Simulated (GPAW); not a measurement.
# Settings that the conductance of a C chain with an O atom bridging one bond needs, part 3 of 3

Aim: the cheapest settings that leave the conductance of a C chain with an O atom bridging one bond unchanged.

GPAW 26.7.0; GPAW LCAO, PAW setups; Landauer transmission from Green's functions with principal layers (ASE), zero bias.

So far, transmission at the Fermi level (one spin): step 2 (base settings) 0.441; step 6 (21 atoms, SCF mesh 1×1×3) 0.442; step 8 (energies [-2, 2, 0.2] eV) 0.441; step 9 (energies [-2, 2, 0.1] eV) 0.441; step 13 (grid spacing 0.3 Å) 0.457.

## 14. Grid spacing: h = 0.26

Input file run.py:

```python
import json
import numpy as np
from ase import Atoms
from ase.transport.calculators import TransportCalculator
from gpaw import GPAW, FermiDirac
from gpaw.lcao.tools import get_lcao_hamiltonian
from scipy.linalg import eigh

# The junction with lead layers at both ends, along the third cell vector
device = Atoms(
    ['C', 'C', 'C', 'C', 'C', 'C', 'O', 'C', 'C', 'C', 'C', 'C', 'C'],
    positions=[
        [4.50000, 4.50000, 0.64000],
        [4.50000, 4.50000, 1.92000],
        [4.50000, 4.50000, 3.20000],
        [4.50000, 4.50000, 4.48000],
        [4.50000, 4.50000, 5.76000],
        [4.50000, 4.50000, 7.04000],
        [5.40613, 4.50000, 7.78000],
        [4.50000, 4.50000, 8.52000],
        [4.50000, 4.50000, 9.80000],
        [4.50000, 4.50000, 11.08000],
        [4.50000, 4.50000, 12.36000],
        [4.50000, 4.50000, 13.64000],
        [4.50000, 4.50000, 14.92000]],
    cell=[[9.0, 0.0, 0.0], [0.0, 9.0, 0.0], [0.0, 0.0, 15.56]],
    pbc=True)

# One principal layer of the lead: the first 4 atoms of the device
lead = Atoms(
    ['C', 'C', 'C', 'C'],
    positions=[
        [4.50000, 4.50000, 0.64000],
        [4.50000, 4.50000, 1.92000],
        [4.50000, 4.50000, 3.20000],
        [4.50000, 4.50000, 4.48000]],
    cell=[[9.0, 0.0, 0.0], [0.0, 9.0, 0.0], [0.0, 0.0, 5.12]],
    pbc=True)

settings = dict(mode='lcao', basis='dzp', xc='PBE', h=0.26,
                occupations=FermiDirac(0.1), maxiter=250,
                mixer=dict(beta=0.1, nmaxold=8, weight=100.0),
                convergence=dict(density=0.0001))
energies = np.arange(-2, 2 + 1e-9, 0.05)
eta = 0.0001
n1, n2 = 1, 1
# k and -k transmit alike, so half of the mesh across the current serves
mesh = [(i, j) for i in range(n1) for j in range(n2) if (i, j) <= (-i % n1, -j % n2)]
weights = np.array([1 if (i, j) == (-i % n1, -j % n2) else 2 for i, j in mesh]) / (n1 * n2)

# [... helper functions left out ...]
fermi_lead = ground_state(lead, (1, 1, 22), 'lead.txt')
fermi_device = ground_state(device, (1, 1, 5), 'device.txt')
# [... loop over the mesh left out, but for ...]
        # Shift the lead onto the potential of the device's first layer
        shift = ((H[:, 0, 0] - H0[:, 0, 0]) / S0[0, 0]).real.mean()
# [...]
kT = 8.617333e-5 * 200
bias = [0.1, 0.2, 0.5, 1.0, 1.5, 2.0]
# [... integrals and printing left out ...]
```

The run is started by

```bash
$ OMP_NUM_THREADS=1 OPENBLAS_NUM_THREADS=1 python run.py
```

Output:

```text
basis functions: device 169, principal layer 52
Fermi level: lead -4.2184 eV, device -3.7899 eV; lead shifted by -0.0457 eV
largest coupling past the next layer 1.01e-04 eV, largest misfit of the first layer 0.140 eV
  E-E_F (eV)   T (one spin)  [channel counts left out]
    -2.000    6.5988e-01
    -1.950    6.5714e-01
    -1.900    6.5431e-01
    -1.850    6.5138e-01
    -1.800    6.4833e-01
    -1.750    6.4516e-01
    -1.700    6.4186e-01
    -1.650    6.3841e-01
    -1.600    6.3481e-01
    -1.550    6.3105e-01
    -1.500    6.2713e-01
    -1.450    6.2302e-01
    -1.400    6.1873e-01
    -1.350    6.1426e-01
    -1.300    6.0960e-01
    -1.250    6.0474e-01
[...]
1.650    3.9902e-01
     1.700    4.0436e-01
     1.750    4.1009e-01
     1.800    4.1623e-01
     1.850    4.2276e-01
     1.900    4.2968e-01
     1.950    4.3698e-01
     2.000    4.4467e-01
conductance at 200 K: 0.4416 G0 a cell; thermopower 1.438 uV/K
current from the zero-bias T(E) at 0.1 V: 3.4218 uA
current from the zero-bias T(E) at 0.2 V: 6.8449 uA
current from the zero-bias T(E) at 0.5 V: 17.135 uA
current from the zero-bias T(E) at 1.0 V: 34.429 uA
current from the zero-bias T(E) at 1.5 V: 52.031 uA
current from the zero-bias T(E) at 2.0 V: 70.071 uA
```

It took 12 s on 1 thread of Arm Neoverse V2, shared host; peak memory 0.34 GiB.

Numbers from this step:

* conductance: 0.4416 G₀
* largest coupling past the next principal layer: 1.01e-4 eV
* largest misfit of the first principal layer: 0.1400 eV
* shift that aligns the lead: -0.04570 eV
* transmission at the Fermi level (one spin): 0.4415

One spin. The transmission, zone mean by energy, zero at the Fermi level:

energy (eV), transmission, zone mean and a bar from the least value:
```
    -2.00      0.660 ##############################
    -1.85      0.651 #############################
    -1.70      0.642 ############################
    -1.60      0.635 ###########################
    -1.45      0.623 ##########################
    -1.30      0.610 #########################
    -1.15      0.594 #######################
    -1.05      0.583 ######################
    -0.90      0.565 ####################
    -0.75      0.546 ##################
    -0.60      0.525 ################
    -0.50      0.511 ###############
    -0.35      0.490 #############
    -0.20      0.469 ##########
    -0.05      0.448 ########
     0.00      0.442 ########
     0.05      0.435 #######
     0.20      0.417 #####
     0.35      0.401 ####
     0.50      0.388 ##
     0.60      0.381 #
     0.75      0.373 #
     0.90      0.368 
     1.05      0.367 
     1.15      0.368 
     1.30      0.373 #
     1.45      0.382 ##
     1.60      0.394 ###
     1.70      0.404 ####
     1.85      0.423 ######
     2.00      0.445 ########
```

Not self-consistent under bias; the bias window is split evenly. Table of current through one cell, from the zero-bias transmission by bias:

```
bias (V)  current through one cell, from the zero-bias transmission (μA)
   0.100                                                            3.42
   0.200                                                            6.84
   0.500                                                            17.1
   1.000                                                            34.4
   1.500                                                            52.0
   2.000                                                            70.1
```

The conductance, 0.442 G₀, lies 0.2 % above that of the base run.

## 15. Varying the grid spacing

Edit run.py of step 14 so:

```diff
@@ -39,3 +39,3 @@
 
-settings = dict(mode='lcao', basis='dzp', xc='PBE', h=0.26,
+settings = dict(mode='lcao', basis='dzp', xc='PBE', h=0.22,
                 occupations=FermiDirac(0.1), maxiter=250,
```

Output:

```text
basis functions: device 169, principal layer 52
Fermi level: lead -4.2209 eV, device -3.7930 eV; lead shifted by -0.0457 eV
largest coupling past the next layer 1.03e-04 eV, largest misfit of the first layer 0.141 eV
  E-E_F (eV)   T (one spin)  [channel counts left out]
    -2.000    6.5980e-01
    -1.950    6.5709e-01
    -1.900    6.5429e-01
[...]
1.950    4.3694e-01
     2.000    4.4464e-01
conductance at 200 K: 0.44196 G0 a cell; thermopower 1.441 uV/K
current from the zero-bias T(E) at 0.1 V: 3.4246 uA
current from the zero-bias T(E) at 0.2 V: 6.8504 uA
current from the zero-bias T(E) at 0.5 V: 17.148 uA
current from the zero-bias T(E) at 1.0 V: 34.455 uA
current from the zero-bias T(E) at 1.5 V: 52.069 uA
current from the zero-bias T(E) at 2.0 V: 70.117 uA
```

Wall time 15 s (1 thread); peak memory 0.44 GiB.

The conductance, 0.442 G₀, lies 0.3 % above that of the base run.

## 16. Varying the grid spacing

Edit run.py of step 15 so:

```diff
@@ -39,3 +39,3 @@
 
-settings = dict(mode='lcao', basis='dzp', xc='PBE', h=0.22,
+settings = dict(mode='lcao', basis='dzp', xc='PBE', h=0.16,
                 occupations=FermiDirac(0.1), maxiter=250,
```

Output:

```text
basis functions: device 169, principal layer 52
Fermi level: lead -4.2230 eV, device -3.7973 eV; lead shifted by -0.0456 eV
largest coupling past the next layer 9.89e-05 eV, largest misfit of the first layer 0.140 eV
  E-E_F (eV)   T (one spin)  [channel counts left out]
    -2.000    6.5851e-01
    -1.950    6.5579e-01
    -1.900    6.5298e-01
[...]
1.950    4.3732e-01
     2.000    4.4506e-01
conductance at 200 K: 0.44061 G0 a cell; thermopower 1.44 uV/K
current from the zero-bias T(E) at 0.1 V: 3.4141 uA
current from the zero-bias T(E) at 0.2 V: 6.8295 uA
current from the zero-bias T(E) at 0.5 V: 17.096 uA
current from the zero-bias T(E) at 1.0 V: 34.353 uA
current from the zero-bias T(E) at 1.5 V: 51.919 uA
current from the zero-bias T(E) at 2.0 V: 69.926 uA
```

Wall time 30 s (1 thread); peak memory 0.92 GiB.

The conductance equals that of the base run to 0.2 %.

## 17. Grid spacing: h = 0.14

Edit run.py of step 16 so:

```diff
@@ -39,3 +39,3 @@
 
-settings = dict(mode='lcao', basis='dzp', xc='PBE', h=0.16,
+settings = dict(mode='lcao', basis='dzp', xc='PBE', h=0.14,
                 occupations=FermiDirac(0.1), maxiter=250,
```

Output:

```text
basis functions: device 169, principal layer 52
Fermi level: lead -4.2236 eV, device -3.7981 eV; lead shifted by -0.0454 eV
largest coupling past the next layer 9.95e-05 eV, largest misfit of the first layer 0.140 eV
  E-E_F (eV)   T (one spin)  [channel counts left out]
    -2.000    6.5841e-01
    -1.950    6.5570e-01
    -1.900    6.5289e-01
[...]
1.950    4.3753e-01
     2.000    4.4528e-01
conductance at 200 K: 0.44059 G0 a cell; thermopower 1.439 uV/K
current from the zero-bias T(E) at 0.1 V: 3.4139 uA
current from the zero-bias T(E) at 0.2 V: 6.8292 uA
current from the zero-bias T(E) at 0.5 V: 17.096 uA
current from the zero-bias T(E) at 1.0 V: 34.352 uA
current from the zero-bias T(E) at 1.5 V: 51.918 uA
current from the zero-bias T(E) at 2.0 V: 69.924 uA
```

The job ended after 42 s (1 thread; peak memory 1.3 GiB).

The conductance equals that of the base run to 0.2 %.

## 18. Convergence in the grid spacing

The runs and the base run on one axis.

This step: convergence of the conductance (GPAW 26.7.0).

Conductance against grid spacing:

```
grid spacing (Å)  conductance (G₀)
          0.1400             0.441
          0.1600             0.441
          0.1800             0.441
          0.2200             0.442
          0.2600             0.442
          0.3000             0.457
```

## 19. Smearing: width = 0.01

Smearing helps the SCF of a metal converge, but it blurs occupations at band edges near the Fermi level.

This step: GPAW LCAO, PAW setups; Landauer transmission from Green's functions with principal layers (ASE), zero bias (GPAW 26.7.0).

Edit run.py of step 17 so:

```diff
@@ -39,4 +39,4 @@
 
-settings = dict(mode='lcao', basis='dzp', xc='PBE', h=0.14,
-                occupations=FermiDirac(0.1), maxiter=250,
+settings = dict(mode='lcao', basis='dzp', xc='PBE', h=0.18,
+                occupations=FermiDirac(0.01), maxiter=250,
                 mixer=dict(beta=0.1, nmaxold=8, weight=100.0),
```

Output:

```text
basis functions: device 169, principal layer 52
Fermi level: lead -4.2227 eV, device -3.8220 eV; lead shifted by -0.0229 eV
largest coupling past the next layer 1.00e-04 eV, largest misfit of the first layer 0.141 eV
  E-E_F (eV)   T (one spin)  [channel counts left out]
    -2.000    6.6212e-01
    -1.950    6.5943e-01
    -1.900    6.5666e-01
    -1.850    6.5380e-01
    -1.800    6.5083e-01
    -1.750    6.4776e-01
    -1.700    6.4456e-01
    -1.650    6.4124e-01
    -1.600    6.3777e-01
    -1.550    6.3415e-01
    -1.500    6.3037e-01
    -1.450    6.2642e-01
    -1.400    6.2230e-01
    -1.350    6.1800e-01
    -1.300    6.1352e-01
    -1.250    6.0884e-01
[...]
1.650    3.9591e-01
     1.700    4.0102e-01
     1.750    4.0655e-01
     1.800    4.1248e-01
     1.850    4.1881e-01
     1.900    4.2554e-01
     1.950    4.3267e-01
     2.000    4.4018e-01
conductance at 200 K: 0.44717 G0 a cell; thermopower 1.449 uV/K
current from the zero-bias T(E) at 0.1 V: 3.4649 uA
current from the zero-bias T(E) at 0.2 V: 6.931 uA
current from the zero-bias T(E) at 0.5 V: 17.348 uA
current from the zero-bias T(E) at 1.0 V: 34.839 uA
current from the zero-bias T(E) at 1.5 V: 52.608 uA
current from the zero-bias T(E) at 2.0 V: 70.774 uA
```

Run time: 25 s. Hardware: 1 thread; peak memory 0.75 GiB.

Numbers from this step:

| Quantity | Value |
| --- | --- |
| conductance | 0.4472 G₀ |
| largest coupling past the next principal layer | 1.00e-4 eV |
| largest misfit of the first principal layer | 0.1414 eV |
| shift that aligns the lead | -0.02287 eV |
| transmission at the Fermi level (one spin) | 0.4471 |

One spin. The transmission, zone mean by energy, zero at the Fermi level:

| energy (eV) | transmission, zone mean |
| --- | --- |
| -2.00 | 0.662 |
| -1.85 | 0.654 |
| -1.70 | 0.645 |
| -1.60 | 0.638 |
| -1.45 | 0.626 |
| -1.30 | 0.614 |
| -1.15 | 0.599 |
| -1.05 | 0.588 |
| -0.90 | 0.571 |
| -0.75 | 0.552 |
| -0.60 | 0.531 |
| -0.50 | 0.517 |
| -0.35 | 0.496 |
| -0.20 | 0.475 |
| -0.05 | 0.454 |
| 0.00 | 0.447 |
| 0.05 | 0.441 |
| 0.20 | 0.422 |
| 0.35 | 0.406 |
| 0.50 | 0.392 |
| 0.60 | 0.384 |
| 0.75 | 0.375 |
| 0.90 | 0.369 |
| 1.05 | 0.367 |
| 1.15 | 0.368 |
| 1.30 | 0.372 |
| 1.45 | 0.380 |
| 1.60 | 0.391 |
| 1.70 | 0.401 |
| 1.85 | 0.419 |
| 2.00 | 0.440 |

Not self-consistent under bias; the bias window is split evenly. Table of current through one cell, from the zero-bias transmission by bias:

```csv
bias (V),"current through one cell, from the zero-bias transmission (μA)"
0.100,3.46
0.200,6.93
0.500,17.3
1.000,34.8
1.500,52.6
2.000,70.8
```

The conductance, 0.447 G₀, lies 1.5 % above that of the base run.

## 20. Varying the smearing: width = 0.03

Edit run.py of step 19 so:

```diff
@@ -40,3 +40,3 @@
 settings = dict(mode='lcao', basis='dzp', xc='PBE', h=0.18,
-                occupations=FermiDirac(0.01), maxiter=250,
+                occupations=FermiDirac(0.03), maxiter=250,
                 mixer=dict(beta=0.1, nmaxold=8, weight=100.0),
```

Output:

```text
basis functions: device 169, principal layer 52
Fermi level: lead -4.2227 eV, device -3.8162 eV; lead shifted by -0.0287 eV
largest coupling past the next layer 1.00e-04 eV, largest misfit of the first layer 0.141 eV
  E-E_F (eV)   T (one spin)  [channel counts left out]
    -2.000    6.6181e-01
    -1.950    6.5911e-01
    -1.900    6.5632e-01
    -1.850    6.5345e-01
    -1.800    6.5048e-01
    -1.750    6.4739e-01
    -1.700    6.4418e-01
    -1.650    6.4084e-01
    -1.600    6.3735e-01
    -1.550    6.3371e-01
    -1.500    6.2991e-01
    -1.450    6.2595e-01
    -1.400    6.2181e-01
    -1.350    6.1748e-01
    -1.300    6.1298e-01
    -1.250    6.0828e-01
[...]
1.650    3.9648e-01
     1.700    4.0164e-01
     1.750    4.0722e-01
     1.800    4.1319e-01
     1.850    4.1957e-01
     1.900    4.2635e-01
     1.950    4.3352e-01
     2.000    4.4108e-01
conductance at 200 K: 0.4464 G0 a cell; thermopower 1.448 uV/K
current from the zero-bias T(E) at 0.1 V: 3.4589 uA
current from the zero-bias T(E) at 0.2 V: 6.919 uA
current from the zero-bias T(E) at 0.5 V: 17.318 uA
current from the zero-bias T(E) at 1.0 V: 34.782 uA
current from the zero-bias T(E) at 1.5 V: 52.527 uA
current from the zero-bias T(E) at 2.0 V: 70.676 uA
```

Wall time 24 s (1 thread); peak memory 0.75 GiB.

This step gave:

```yaml
conductance: 0.4464 G₀
shift_that_aligns_the_lead: -0.02868 eV
transmission_at_the_fermi_level_one_spin: 0.4464
```

One spin. Table of transmission, zone mean by energy, zero at the Fermi level:

energy (eV), transmission, zone mean and a bar from the least value:
```
   -2.000      0.662 ##############################
   -1.800      0.650 #############################
   -1.600      0.637 ############################
   -1.400      0.622 ##########################
   -1.200      0.603 ########################
   -1.000      0.582 ######################
   -0.800      0.557 ###################
   -0.600      0.531 #################
   -0.400      0.502 ##############
   -0.200      0.474 ###########
    0.000      0.446 ########
    0.200      0.421 ######
    0.400      0.400 ###
    0.600      0.383 ##
    0.800      0.372 #
    1.000      0.367 
    1.200      0.369 
    1.400      0.377 #
    1.600      0.392 ##
    1.800      0.413 #####
    2.000      0.441 ########
```

Not self-consistent under bias; the bias window is split evenly. Current through one cell, from the zero-bias transmission against bias:

```
bias (V)  current through one cell, from the zero-bias transmission (μA)
   0.100                                                            3.46
   0.200                                                            6.92
   0.500                                                            17.3
   1.000                                                            34.8
   1.500                                                            52.5
   2.000                                                            70.7
```

The conductance, 0.446 G₀, lies 1.3 % above that of the base run.

## 21. Smearing: width = 0.2

Edit run.py of step 20 so:

```diff
@@ -40,3 +40,3 @@
 settings = dict(mode='lcao', basis='dzp', xc='PBE', h=0.18,
-                occupations=FermiDirac(0.03), maxiter=250,
+                occupations=FermiDirac(0.2), maxiter=250,
                 mixer=dict(beta=0.1, nmaxold=8, weight=100.0),
```

Output:

```text
basis functions: device 169, principal layer 52
Fermi level: lead -4.2165 eV, device -3.7807 eV; lead shifted by -0.0491 eV
largest coupling past the next layer 1.00e-04 eV, largest misfit of the first layer 0.137 eV
  E-E_F (eV)   T (one spin)  [channel counts left out]
    -2.000    6.5250e-01
    -1.950    6.4984e-01
    -1.900    6.4705e-01
[...]
1.950    4.4293e-01
     2.000    4.5083e-01
conductance at 200 K: 0.43095 G0 a cell; thermopower 1.391 uV/K
current from the zero-bias T(E) at 0.1 V: 3.3393 uA
current from the zero-bias T(E) at 0.2 V: 6.6801 uA
current from the zero-bias T(E) at 0.5 V: 16.727 uA
current from the zero-bias T(E) at 1.0 V: 33.643 uA
current from the zero-bias T(E) at 1.5 V: 50.917 uA
current from the zero-bias T(E) at 2.0 V: 68.696 uA
```

The job ended after 24 s (1 thread; peak memory 0.75 GiB).

The conductance, 0.431 G₀, lies 2.2 % below that of the base run.

## 22. Varying the smearing: width = 0.4

Edit run.py of step 21 so:

```diff
@@ -40,3 +40,3 @@
 settings = dict(mode='lcao', basis='dzp', xc='PBE', h=0.18,
-                occupations=FermiDirac(0.2), maxiter=250,
+                occupations=FermiDirac(0.4), maxiter=250,
                 mixer=dict(beta=0.1, nmaxold=8, weight=100.0),
```

Output:

```text
basis functions: device 169, principal layer 52
Fermi level: lead -4.1967 eV, device -3.7681 eV; lead shifted by -0.0396 eV
largest coupling past the next layer 1.00e-04 eV, largest misfit of the first layer 0.125 eV
  E-E_F (eV)   T (one spin)  [channel counts left out]
    -2.000    6.5041e-01
    -1.950    6.4756e-01
    -1.900    6.4456e-01
[...]
1.950    4.4368e-01
     2.000    4.5167e-01
conductance at 200 K: 0.42184 G0 a cell; thermopower 1.361 uV/K
current from the zero-bias T(E) at 0.1 V: 3.2687 uA
current from the zero-bias T(E) at 0.2 V: 6.5391 uA
current from the zero-bias T(E) at 0.5 V: 16.377 uA
current from the zero-bias T(E) at 1.0 V: 32.957 uA
current from the zero-bias T(E) at 1.5 V: 49.929 uA
current from the zero-bias T(E) at 2.0 V: 67.451 uA
```

Run time: 24 s. Hardware: 1 thread; peak memory 0.75 GiB.

The conductance, 0.422 G₀, lies 4.3 % below that of the base run.

## 23. Convergence in the smearing

The runs and the base run on one axis.

This step: convergence of the conductance (GPAW 26.7.0).

Table of conductance by smearing:

```
smearing (eV)  conductance (G₀)
        0.010             0.447
        0.030             0.446
        0.100             0.441
        0.200             0.431
        0.400             0.422
```

## 24. Outcome

```yaml
conductance_at_the_base_settings: 0.441 G₀
range_over_the_lead_periods_between_scatterer_and_principal_layer_0_to_6: 0.437 to 0.442 G₀
range_over_the_energy_step_0p0125_to_0p2_ev: 0.441 to 0.441 G₀
range_over_the_grid_spacing_0p14_to_0p3_a: 0.441 to 0.457 G₀
range_over_the_smearing_0p01_to_0p4_ev: 0.422 to 0.447 G₀
```

What this shows: At the base settings the conductance, averaged at 200 K, is 0.441 G₀. In the lead periods between scatterer and principal layer, no value tried moves the conductance by 3 %. In the energy step, no value tried moves the conductance by 3 %. In the grid spacing, 0.26 Å already gives the conductance within 3 % of the finest value tried; currents at finite bias may need more. The smearing of the SCF moves the conductance between 0.422 and 0.447 G₀; a narrow width also needs more k-points. Over the ranges tried, the smearing moves it most, counted as a ratio. The geometry was built from estimated bond lengths and not relaxed, so the numbers describe this model structure. An evenly spaced straight chain is an idealisation: free chains tend to dimerise, zigzag or, where a band edge lies near the Fermi level, turn magnetic. The currents use the zero-bias T(E) throughout, which holds only while the bias is small against the distance to the nearest feature.

[Logs are printed without paths, hosts, clocks, repeated set-up lines and the standing remarks that a program may print on its own settings, such as how far it seeks lower states.]

[Hosts, paths, dates, database ids (printed as entryN), source tags and the programs' standing remarks are cut or masked in the printed files.]
